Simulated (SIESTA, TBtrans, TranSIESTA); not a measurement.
# Transport through 3 layers of Mo in V(110), on the host's in-plane sites, part 2 of 4

A study of how the conductance of 3 layers of Mo in V(110), on the host's in-plane sites changes with the level of theory. The current runs along the third cell vector; the first and last atoms are layers of the leads.

SIESTA 5.4.2, TranSIESTA 5.4.2 and TBtrans 5.4.2; PBE, numerical atomic orbitals (DZP), PseudoDojo norm-conserving files converted to PSML; other levels are named step by step (the session's first sound run).

So far. Step 2 (Bulk run of the lead): SIESTA lists orbital radii in bohr. The longest on the lead's atoms, 7.34 bohr, is 3.88 Å, so two such orbitals overlap up to 7.77 Å; the nearest atoms of layers two apart are 10.68 Å apart. The projectors of the pseudopotentials let the Hamiltonian reach a little farther than the overlap. Step 3 (Self-consistent junction, 0 V, case PBE, DZP): The open region is not held to a fixed charge; it ends 7.2e-4 electron over neutrality, which is small.

## 4. T(E) at 0 V, case PBE, DZP

This step: PBE, numerical atomic orbitals (DZP), PseudoDojo norm-conserving files converted to PSML; open system by non-equilibrium Green functions (TBtrans 5.4.2).

With the Hamiltonian fixed, the transmission follows on an energy grid along the real axis; no further self-consistency is needed.

TBT.fdf

```
TS.Voltage 0 eV
%block TBT.k
  18 0 0 0.0
  0 20 0 0.0
  0 0 1 0.0
%endblock TBT.k
%block TBT.Contour.line
  from -1.02 eV to 1.02 eV
  delta 0.04 eV
  method mid-rule
%endblock TBT.Contour.line
TBT.T.Bulk true
TBT.DOS.Gf true
TBT.T.Eig 0
TBT.Elecs.Eta 0.0001 eV
%include DEV.fdf
```

The run is started by

```console
> OMP_NUM_THREADS=1 mpirun -n 4 tbtrans TBT.fdf > dzp.tbt0.out
```

What it wrote:

```text
[set-up: chosen lines alone; mixer, timer, moment and ruler lines and repeats of a warning are left out throughout]
                           *  WELCOME TO TBtrans  *
reinit: Reading from file TBT.fdf
reinit: System Label: DEV
tbt: Number of transport k-points = 182
tbt: Electronic temperature (reference)             =  300.0000 K
tbt: No applied bias
tbt:           >> Electrodes <<
tbt: >> Left
tbt:   Chemical shift                               =    0.000000 eV
tbt:   Electronic temperature                       =  300.000000 K
tbt:   Electrode self-energy imaginary Eta          =  0.1000E-03 eV
tbt: >> Right
tbt:   Chemical shift                               =    0.000000 eV
tbt:   Electronic temperature                       =  300.000000 K
tbt:   Electrode self-energy imaginary Eta          =  0.1000E-03 eV
ts:              >> TBtrans contour <<
 Left principal cell is perfect!
 Right principal cell is perfect!
Region (8): [A]-device
  [ 5 -- 12 ]
  [ 1 -- 4 ]
  [ 5 -- 8 ]
  [ 13 -- 16 ]
  [ 9 -- 12 ]
Region (3): [TRI] device region
tbt: [memory] sum of electrode and sparse: 8.324 MB
tbt: Estimated file size of DEV.TBT.nc: 10.881 MB
[...]
Currents (ensure entire Fermi function window):
Left -> Right, V [V] / I [A]:  0.00000     V /  0.00000     A
Left -> Right, V [V] / P [W]:  0.00000     V /  0.00000     W
```

The job ended after 1.8 min (4 MPI ranks of Arm Neoverse V1, shared host; peak memory 0.2 GiB).

This step gave:

| Property | Result |
| --- | --- |
| transmission at the Fermi level | 0.7444 |
| open channels of the lead | 1.750 |
| conductance | 0.7417 G₀ |
| conductance per area | 9.09e14 S/m² |
| thermopower | 5.161 μV/K |

One spin. Table of transmission by energy, zero at the Fermi level:

| energy (eV) | transmission |
| --- | --- |
| -1.000 | 0.426 |
| -0.920 | 0.487 |
| -0.880 | 0.511 |
| -0.800 | 0.532 |
| -0.720 | 0.559 |
| -0.640 | 0.578 |
| -0.600 | 0.577 |
| -0.520 | 0.604 |
| -0.440 | 0.608 |
| -0.360 | 0.660 |
| -0.320 | 0.667 |
| -0.240 | 0.768 |
| -0.160 | 0.794 |
| -0.120 | 0.799 |
| -0.040 | 0.760 |
| 0.000 | 0.744 |
| 0.040 | 0.721 |
| 0.120 | 0.678 |
| 0.160 | 0.663 |
| 0.240 | 0.631 |
| 0.320 | 0.569 |
| 0.360 | 0.504 |
| 0.440 | 0.436 |
| 0.520 | 0.426 |
| 0.600 | 0.404 |
| 0.640 | 0.397 |
| 0.720 | 0.413 |
| 0.800 | 0.402 |
| 0.880 | 0.390 |
| 0.920 | 0.391 |
| 1.000 | 0.392 |

At the mean Fermi level; k in fractions of b1, b2. Transmission by k, the first 40 of 182 rows:

| k1 | k2 | weight | t |
| --- | --- | --- | --- |
| -0.4444 | -1.45e-17 | 0.005556 | 1.701 |
| -0.3889 | 2.27e-17 | 0.005556 | 1.636 |
| -0.3333 | -1.08e-17 | 0.005556 | 1.937 |
| -0.2778 | -9.06e-18 | 0.005556 | 3.66e-9 |
| -0.2222 | -7.24e-18 | 0.005556 | 0.001643 |
| -0.1667 | -5.42e-18 | 0.005556 | 0.7066 |
| -0.1111 | -3.62e-18 | 0.005556 | 0.1635 |
| -0.05556 | -1.81e-18 | 0.005556 | 0.17 |
| 0 | 0 | 0.002778 | 0.0685 |
| 0.5 | 1.63e-17 | 0.002778 | 1.723 |
| -0.4444 | 0.05 | 0.005556 | 1.72 |
| -0.3889 | 0.05 | 0.005556 | 1.721 |
| -0.3333 | 0.05 | 0.005556 | 1.989 |
| -0.2778 | 0.05 | 0.005556 | 0.02463 |
| -0.2222 | 0.05 | 0.005556 | 1.07e-9 |
| -0.1667 | 0.05 | 0.005556 | 0.03205 |
| -0.1111 | 0.05 | 0.005556 | 0.6656 |
| -0.05556 | 0.05 | 0.005556 | 0.06164 |
| 0 | 0.05 | 0.005556 | 0.07 |
| 0.05556 | 0.05 | 0.005556 | 0.1829 |
| 0.1111 | 0.05 | 0.005556 | 0.2025 |
| 0.1667 | 0.05 | 0.005556 | 0.5808 |
| 0.2222 | 0.05 | 0.005556 | 0.6159 |
| 0.2778 | 0.05 | 0.005556 | 0.01592 |
| 0.3333 | 0.05 | 0.005556 | 6.39e-10 |
| 0.3889 | 0.05 | 0.005556 | 1.518 |
| 0.4444 | 0.05 | 0.005556 | 1.637 |
| 0.5 | 0.05 | 0.005556 | 1.701 |
| -0.4444 | 0.1 | 0.005556 | 1.751 |
| -0.3889 | 0.1 | 0.005556 | 1.901 |
| -0.3333 | 0.1 | 0.005556 | 1.162 |
| -0.2778 | 0.1 | 0.005556 | 5.96e-8 |
| -0.2222 | 0.1 | 0.005556 | 6.20e-11 |
| -0.1667 | 0.1 | 0.005556 | 2.57e-9 |
| -0.1111 | 0.1 | 0.005556 | 0.2451 |
| -0.05556 | 0.1 | 0.005556 | 1.005 |
| 0 | 0.1 | 0.005556 | 0.03906 |
| 0.05556 | 0.1 | 0.005556 | 0.06947 |
| 0.1111 | 0.1 | 0.005556 | 0.163 |
| 0.1667 | 0.1 | 0.005556 | 0.4517 |

Mulliken DOS an atom, one spin over height of the atomic layer and energy from the Fermi level.

Values in states/eV, 22 rows by 8 columns, each cell a mean:
```
0.21 0.24 0.29 0.33 0.29 0.24 0.21 0.24
0.25 0.27 0.27 0.27 0.27 0.27 0.25 0.32
0.18 0.20 0.18 0.22 0.18 0.20 0.19 0.21
0.18 0.18 0.17 0.22 0.17 0.17 0.18 0.19
0.18 0.18 0.17 0.25 0.17 0.18 0.19 0.21
0.24 0.30 0.25 0.40 0.25 0.30 0.25 0.30
0.26 0.26 0.20 0.27 0.20 0.26 0.27 0.29
0.44 0.33 0.26 0.28 0.26 0.33 0.45 0.51
0.62 0.42 0.25 0.28 0.25 0.42 0.65 0.75
0.67 0.48 0.26 0.30 0.26 0.48 0.67 0.70
0.78 0.60 0.31 0.36 0.31 0.60 0.79 0.82
0.88 0.70 0.32 0.31 0.32 0.71 0.90 0.98
0.93 0.82 0.31 0.30 0.31 0.82 0.97 1.06
1.05 0.93 0.33 0.31 0.33 0.92 1.09 1.15
0.96 0.91 0.31 0.30 0.31 0.90 1.00 1.00
0.86 0.91 0.34 0.34 0.34 0.90 0.89 0.87
0.82 0.88 0.39 0.34 0.39 0.87 0.85 0.84
0.80 0.80 0.39 0.28 0.39 0.79 0.82 0.76
0.99 1.34 0.79 0.33 0.78 1.39 0.93 0.88
0.91 0.85 0.41 0.34 0.42 0.86 0.93 0.80
0.97 0.94 0.52 0.49 0.52 0.94 0.99 0.90
0.93 0.94 0.51 0.56 0.51 0.94 0.94 0.93
```
Columns: height of the atomic layer (Å) from 9.51 to 25.5 (not evenly spaced); rows upwards: energy from the Fermi level (eV) from -1 to 1.

One spin. The open channels of the lead by energy, zero at the Fermi level:

energy (eV), open channels of the lead and a bar from the least value:
```
   -1.000       1.32 ###############
   -0.960       1.32 ###############
   -0.880       1.45 ##################
   -0.840       1.44 ##################
   -0.800       1.48 ##################
   -0.720       1.51 ###################
   -0.680       1.56 ####################
   -0.640       1.56 ####################
   -0.560       1.46 ##################
   -0.520       1.50 ###################
   -0.440       1.48 ##################
   -0.400       1.53 ####################
   -0.360       1.61 #####################
   -0.280       1.79 #########################
   -0.240       1.97 ##############################
   -0.200       1.99 ##############################
   -0.120       1.93 #############################
   -0.080       1.91 ############################
   -0.040       1.85 ###########################
    0.000       1.75 #########################
    0.040       1.62 ######################
    0.080       1.56 ####################
    0.120       1.53 ####################
    0.200       1.44 #################
    0.240       1.40 #################
    0.280       1.28 ##############
    0.360       0.99 #######
    0.400       0.85 ####
    0.440       0.78 ###
    0.520       0.77 ##
    0.560       0.76 ##
    0.640       0.69 #
    0.680       0.69 
    0.720       0.68 
    0.800       0.68 
    0.840       0.72 #
    0.880       0.71 #
    0.960       0.69 #
    1.000       0.67
```

One spin; device region. The density of states, device by energy, zero at the Fermi level; read off at these points:

energy (eV), density of states, device (states/eV) and a bar from the least value:
```
   -1.000       6.94 ####################
   -0.920       6.19 #################
   -0.880       5.33 ##############
   -0.840       7.83 #######################
   -0.800       4.88 ############
   -0.720       5.91 ################
   -0.680       9.67 ##############################
   -0.640       5.12 #############
   -0.600       4.71 ############
   -0.520       5.09 #############
   -0.440       5.58 ###############
   -0.360       5.31 ##############
   -0.320       5.86 ################
   -0.240       6.22 #################
   -0.160       5.50 ###############
   -0.120       5.48 ###############
   -0.040       4.95 #############
    0.000       5.04 #############
    0.040       4.58 ###########
    0.120       3.87 #########
    0.160       3.70 ########
    0.240       3.87 #########
    0.320       3.14 ######
    0.360       2.31 ###
    0.440       1.86 #
    0.520       2.63 ####
    0.600       1.52 
    0.640       1.54 
    0.720       1.50 
    0.800       1.53 
    0.880       2.71 ####
    0.920       1.74 #
    1.000       2.53 ####
```

The conductance is 0.742 G0. By hand: With G0 = 2e²/h = 77.48 µS, G = 0.742 × 77.48 µS = 57.5 µS, a resistance of 17.4 kΩ a cell. Mott's formula S = −(π²k²T/3e) d ln T/dE has the factor 7.33 µV/K × eV at 300 K; T(−0.05 eV) = 0.7674 and T(+0.05 eV) = 0.7141 give a slope of -0.719 per eV and S ≈ 5.27 µV/K, against 5.16 from the full integral. Per area that is a resistance of 0.00110 Ω µm², or 0.631 fΩ m² once the contact resistance of the lead's 1.741 channels (thermal mean) is taken off.

## 5. Self-consistent junction, 0 V, case periodic cell

This step: PBE, numerical atomic orbitals (DZP), PseudoDojo norm-conserving files converted to PSML; periodic run of the junction (SIESTA 5.4.2).

Changed here: periodic cell. A periodic run needs no contour and no self-energies in its cycle; at zero bias it agrees with the open one where the leads screen well.

DEV.fdf

```
SystemLabel DEV
NumberOfAtoms 16
NumberOfSpecies 2
%block ChemicalSpeciesLabel
  1 23 V
  2 42 Mo
%endblock ChemicalSpeciesLabel
LatticeConstant 1.0 Ang
%block LatticeVectors
  2.990000 0.000000 0.000000
  1.495000 2.114249 0.000000
  0.000000 0.000000 34.972539
%endblock LatticeVectors
AtomicCoordinatesFormat Ang
%block AtomicCoordinatesAndAtomicSpecies
  0.000000 0.000000 1.057125 1
  1.495000 0.000000 3.171374 1
  0.000000 0.000000 5.285623 1
  1.495000 0.000000 7.399872 1
  0.000000 0.000000 9.514122 1
  1.495000 0.000000 11.628371 1
  0.000000 0.000000 13.933379 2
  1.495000 0.000000 16.429145 2
  0.000000 0.000000 18.924911 2
  1.495000 0.000000 21.229918 1
  0.000000 0.000000 23.344168 1
  1.495000 0.000000 25.458417 1
  0.000000 0.000000 27.572666 1
  1.495000 0.000000 29.686916 1
  0.000000 0.000000 31.801165 1
  1.495000 0.000000 33.915414 1
%endblock AtomicCoordinatesAndAtomicSpecies
XC.Functional GGA
XC.Authors PBE
PAO.BasisSize DZP
PAO.EnergyShift 0.01 Ry
PAO.SplitNorm 0.15
Mesh.Cutoff 300 Ry
ElectronicTemperature 300 K
Spin non-polarized
MaxSCFIterations 200
SCF.MustConverge true
SCF.DM.Tolerance 0.0001
SCF.H.Tolerance 0.001 eV
SCF.Mixer.Method Pulay
SCF.Mixer.Weight 0.05
SCF.Mixer.History 10
WriteMullikenPop 1
%block kgrid.MonkhorstPack
  10 0 0 0.0
  0 10 0 0.0
  0 0 2 0.0
%endblock kgrid.MonkhorstPack
%block TS.Elecs
  Left
  Right
%endblock TS.Elecs
%block TS.Elec.Left
  HS ELEC.TSHS
  DM-init bulk
  chemical-potential Left
  semi-inf-direction -A3
  electrode-position 1
  bulk true
  Eta 0.0001 eV
  Out-of-core true
  tbt.Out-of-core false
%endblock TS.Elec.Left
%block TS.Elec.Right
  HS ELEC.TSHS
  DM-init bulk
  chemical-potential Right
  semi-inf-direction +A3
  electrode-position end -1
  bulk true
  Eta 0.0001 eV
  Out-of-core true
  tbt.Out-of-core false
%endblock TS.Elec.Right
%block TS.ChemPots
  Left
  Right
%endblock TS.ChemPots
%block TS.ChemPot.Left
  mu V/2
  contour.eq
    begin
      C-Left
      T-Left
    end
%endblock TS.ChemPot.Left
%block TS.Contour.C-Left
  part circle
  from -90.0 eV + V/2 to -10 kT + V/2
  points 40
  method g-legendre
%endblock TS.Contour.C-Left
%block TS.Contour.T-Left
  part tail
  from prev to inf
  points 10
  method g-fermi
%endblock TS.Contour.T-Left
%block TS.ChemPot.Right
  mu -V/2
  contour.eq
    begin
      C-Right
      T-Right
    end
%endblock TS.ChemPot.Right
%block TS.Contour.C-Right
  part circle
  from -90.0 eV - V/2 to -10 kT - V/2
  points 40
  method g-legendre
%endblock TS.Contour.C-Right
%block TS.Contour.T-Right
  part tail
  from prev to inf
  points 10
  method g-fermi
%endblock TS.Contour.T-Right
TS.Elecs.Neglect.Principal true
TS.Contours.Eq.Pole 2.5 eV
%block TS.Contours.nEq
  neq
%endblock TS.Contours.nEq
%block TS.Contour.nEq.neq
  part line
  from -|V|/2 - 5 kT to |V|/2 + 5 kT
  delta 0.02 eV
  method mid-rule
%endblock TS.Contour.nEq.neq
Diag.ParallelOverK true
SaveElectrostaticPotential true
DM.UseSaveDM true
SolutionMethod diagon
TS.HS.Save true
```

The run is started by

```console
> OMP_NUM_THREADS=1 mpirun -n 4 siesta DEV.fdf > periodic.scf0.out
```

What it wrote:

```text
[...]
initatomlists: Number of atoms, orbitals, and projectors:     16   304   288
siesta: k-grid: Number of k-points = 116
Attempting to read DM from file... Failed...
InitMesh: MESH = 30 x 24 x 384 = 276480
[...]
iscf     Eharris(eV)        E_KS(eV)     FreeEng(eV)     dDmax    Ef(eV) dHmax(eV)
[...]
scf:   38   -31834.644462   -31834.644464   -31834.694065  0.000033 -6.030709  0.002639
   scf:   39   -31834.644471   -31834.644468   -31834.694065  0.000067 -6.030961  0.001470
   scf:   40   -31834.644466   -31834.644467   -31834.694065  0.000108 -6.030924  0.000758
   scf:   41   -31834.644467   -31834.644467   -31834.694066  0.000043 -6.030920  0.000463
[...]
SCF Convergence by DM+H criterion
max |DM_out - DM_in|         :     0.0000434287
max |H_out - H_in|      (eV) :     0.0004634696
SCF cycle converged after 41 iterations
siesta:         Total =  -31834.644467
siesta:         Fermi =      -6.030920
Job completed
```

Elapsed: 3.1 min, on 4 MPI ranks; peak memory 1.1 GiB.

Counted from each run's Fermi level, the end layer's on-site energies lie 0.0012 eV from those of the bulk electrode, a small step on average.

## 6. T(E) at 0 V, case periodic cell

This step: PBE, numerical atomic orbitals (DZP), PseudoDojo norm-conserving files converted to PSML; Hamiltonian of the periodic cell between leads' self-energies (TBtrans 5.4.2).

TBT.fdf, as its differences from that of step 4:

```diff
@@ -1,2 +1,3 @@
 TS.Voltage 0 eV
+TBT.HS DEV.TSHS
 %block TBT.k
```

The run is started by

```console
> OMP_NUM_THREADS=1 mpirun -n 4 tbtrans TBT.fdf > periodic.tbt0.out
```

What it wrote:

```text
[set-up: chosen lines alone; mixer, timer, moment and ruler lines and repeats of a warning are left out throughout]
                           *  WELCOME TO TBtrans  *
reinit: Reading from file TBT.fdf
reinit: System Label: DEV
tbt: Number of transport k-points = 182
tbt: Electronic temperature (reference)             =  300.0000 K
tbt: No applied bias
tbt:           >> Electrodes <<
tbt: >> Left
tbt:   Chemical shift                               =    0.000000 eV
tbt:   Electronic temperature                       =  300.000000 K
[...]
tbt:   Electronic temperature                       =  300.000000 K
tbt:   Electrode self-energy imaginary Eta          =  0.1000E-03 eV
ts:              >> TBtrans contour <<
 Left principal cell is perfect!
 Right principal cell is perfect!
Region (8): [A]-device
  [ 5 -- 12 ]
  [ 1 -- 4 ]
  [ 5 -- 8 ]
  [ 13 -- 16 ]
  [ 9 -- 12 ]
Region (3): [TRI] device region
tbt: [memory] sum of electrode and sparse: 8.324 MB
tbt: Estimated file size of DEV.TBT.nc: 10.881 MB
[...]
Currents (ensure entire Fermi function window):
Left -> Right, V [V] / I [A]:  0.00000     V /  0.00000     A
Left -> Right, V [V] / P [W]:  0.00000     V /  0.00000     W
```

The job ended after 1.8 min (4 MPI ranks; peak memory 0.2 GiB).

One spin. Transmission against energy, zero at the Fermi level:

| energy (eV) | transmission |
| --- | --- |
| -1.000 | 0.426 |
| -0.960 | 0.453 |
| -0.880 | 0.511 |
| -0.840 | 0.519 |
| -0.800 | 0.533 |
| -0.720 | 0.559 |
| -0.680 | 0.584 |
| -0.640 | 0.578 |
| -0.560 | 0.604 |
| -0.520 | 0.604 |
| -0.440 | 0.608 |
| -0.400 | 0.624 |
| -0.360 | 0.661 |
| -0.280 | 0.730 |
| -0.240 | 0.768 |
| -0.200 | 0.798 |
| -0.120 | 0.799 |
| -0.080 | 0.788 |
| -0.040 | 0.760 |
| 0.000 | 0.745 |
| 0.040 | 0.722 |
| 0.080 | 0.694 |
| 0.120 | 0.677 |
| 0.200 | 0.641 |
| 0.240 | 0.631 |
| 0.280 | 0.592 |
| 0.360 | 0.504 |
| 0.400 | 0.457 |
| 0.440 | 0.436 |
| 0.520 | 0.429 |
| 0.560 | 0.422 |
| 0.640 | 0.398 |
| 0.680 | 0.399 |
| 0.720 | 0.413 |
| 0.800 | 0.402 |
| 0.840 | 0.400 |
| 0.880 | 0.389 |
| 0.960 | 0.392 |
| 1.000 | 0.392 |

The conductance is 0.742 G0, within 0.5 % of that of the case PBE, DZP. Per area that is a resistance of 0.00110 Ω µm², or 0.631 fΩ m² once the contact resistance of the lead's 1.741 channels (thermal mean) is taken off.

## 7. The junction at zero bias, case basis DZ

This step: PBE, numerical atomic orbitals (DZ), PseudoDojo norm-conserving files converted to PSML; open system by non-equilibrium Green functions (TranSIESTA 5.4.2).

Changed here: basis DZ. A smaller basis is cheaper as a rule and a larger one more complete; the conductance shows what that is worth. The electrode was run again at this level first.

DEV.fdf, as its differences from that of step 5:

```diff
@@ -34,3 +34,3 @@
 XC.Authors PBE
-PAO.BasisSize DZP
+PAO.BasisSize DZ
 PAO.EnergyShift 0.01 Ry
@@ -42,4 +42,6 @@
 SCF.MustConverge true
-SCF.DM.Tolerance 0.0001
-SCF.H.Tolerance 0.001 eV
+SCF.DM.Tolerance 0.002
+SCF.H.Tolerance 0.03 eV
+TS.SCF.DM.Tolerance 0.0001
+TS.SCF.H.Tolerance 2.205e-04 Ry
 SCF.Mixer.Method Pulay
@@ -137,3 +139,5 @@
 DM.UseSaveDM true
-SolutionMethod diagon
-TS.HS.Save true
+SolutionMethod transiesta
+TS.Voltage 0 eV
+TS.SCF.dQ.Converge false
+TS.Contours.nEq.Eta 0.005 eV
```

The run is started by

```console
> OMP_NUM_THREADS=1 mpirun -n 4 siesta DEV.fdf > dz.scf0.out
```

What it wrote:

```text
[...]
initatomlists: Number of atoms, orbitals, and projectors:     16   256   288
siesta: k-grid: Number of k-points = 116
ts: Voltage                                         =    0.0000 Volts
Attempting to read DM, EDM from TSDE file... Failed...
Attempting to read DM from file... Failed...
InitMesh: MESH = 30 x 24 x 384 = 276480
[...]
iscf     Eharris(eV)        E_KS(eV)     FreeEng(eV)     dDmax    Ef(eV) dHmax(eV)
[...]
ts-scf:   12   -38621.259773   -38621.249699   -38621.249699  0.000745 -6.931419  0.011532
[...]
ts-scf:   14   -38621.257872   -38621.255388   -38621.255388  0.000227 -6.931419  0.000945
ts-q:   107.264    52.267    -0.260    52.267    -0.271  0.242E-03
ts-scf:   15   -38621.256605   -38621.255993   -38621.255993  0.000085 -6.931419  0.001642
[...]
SCF Convergence by DM+H criterion
max |DM_out - DM_in|         :     0.0000853581
max |H_out - H_in|      (eV) :     0.0016418001
     Q(TS) - Q(dev)          :     0.0002415589
SCF cycle converged after 15 iterations
Total charge                  [Q]  :    211.00024
Excess charge                [dQ]  :  2.41559E-04
siesta:         Total =  -31825.363878
siesta:         Fermi =      -6.931419
Job completed
```

Wall time 2.3 min (4 MPI ranks); peak memory 0.87 GiB.

The open region is not held to a fixed charge; it ends 2.4e-4 electron over neutrality, which is small.

## 8. T(E) at 0 V, case basis DZ

This step: PBE, numerical atomic orbitals (DZ), PseudoDojo norm-conserving files converted to PSML; open system by non-equilibrium Green functions (TBtrans 5.4.2).

TBT.fdf, as its differences from that of step 6:

```diff
@@ -1,3 +1,2 @@
 TS.Voltage 0 eV
-TBT.HS DEV.TSHS
 %block TBT.k
```

The run is started by

```console
> OMP_NUM_THREADS=1 mpirun -n 4 tbtrans TBT.fdf > dz.tbt0.out
```

What it wrote:

```text
[set-up: chosen lines alone; mixer, timer, moment and ruler lines and repeats of a warning are left out throughout]
                           *  WELCOME TO TBtrans  *
reinit: Reading from file TBT.fdf
reinit: System Label: DEV
tbt: Number of transport k-points = 182
tbt: Electronic temperature (reference)             =  300.0000 K
tbt: No applied bias
tbt:           >> Electrodes <<
tbt: >> Left
tbt:   Chemical shift                               =    0.000000 eV
tbt:   Electronic temperature                       =  300.000000 K
[...]
tbt:   Chemical shift                               =    0.000000 eV
tbt:   Electronic temperature                       =  300.000000 K
tbt:   Electrode self-energy imaginary Eta          =  0.1000E-03 eV
ts:              >> TBtrans contour <<
 Left principal cell is perfect!
 Right principal cell is perfect!
Region (8): [A]-device
  [ 5 -- 12 ]
  [ 1 -- 4 ]
  [ 5 -- 8 ]
  [ 13 -- 16 ]
  [ 9 -- 12 ]
Region (4): [TRI] device region
tbt: [memory] sum of electrode and sparse: 4.057 MB
tbt: Estimated file size of DEV.TBT.nc: 9.181 MB
[...]
Currents (ensure entire Fermi function window):
Left -> Right, V [V] / I [A]:  0.00000     V /  0.00000     A
Left -> Right, V [V] / P [W]:  0.00000     V /  0.00000     W
```

It took 73 s on 4 MPI ranks; peak memory 0.2 GiB.

One spin. Table of transmission by energy, zero at the Fermi level:

| energy (eV) | transmission |
| --- | --- |
| -1.000 | 0.534 |
| -0.920 | 0.527 |
| -0.800 | 0.514 |
| -0.720 | 0.487 |
| -0.600 | 0.527 |
| -0.520 | 0.573 |
| -0.440 | 0.629 |
| -0.320 | 0.773 |
| -0.240 | 0.854 |
| -0.160 | 0.859 |
| -0.040 | 0.812 |
| 0.000 | 0.792 |
| 0.040 | 0.780 |
| 0.160 | 0.747 |
| 0.240 | 0.702 |
| 0.320 | 0.623 |
| 0.440 | 0.590 |
| 0.520 | 0.543 |
| 0.600 | 0.526 |
| 0.720 | 0.545 |
| 0.800 | 0.548 |
| 0.920 | 0.579 |
| 0.960 | 0.585 |
| 1.000 | 0.571 |

The conductance is 0.796 G0, 7.3 % over that of the case PBE, DZP. Per area that is a resistance of 0.00102 Ω µm², or 0.576 fΩ m² once the contact resistance of the lead's 1.818 channels (thermal mean) is taken off.

(Part 2 of 4 ends here.)

[Logs are printed without paths, hosts, clocks, repeated set-up lines and the standing remarks that a program may print on its own settings, such as how far it seeks lower states.]

[Hosts, paths, dates, database ids (printed as entryN), source tags and the programs' standing remarks are cut or masked in the printed files.]

[The hand estimate by Mott's formula is printed only where it lies within 25 % of the full integral.]
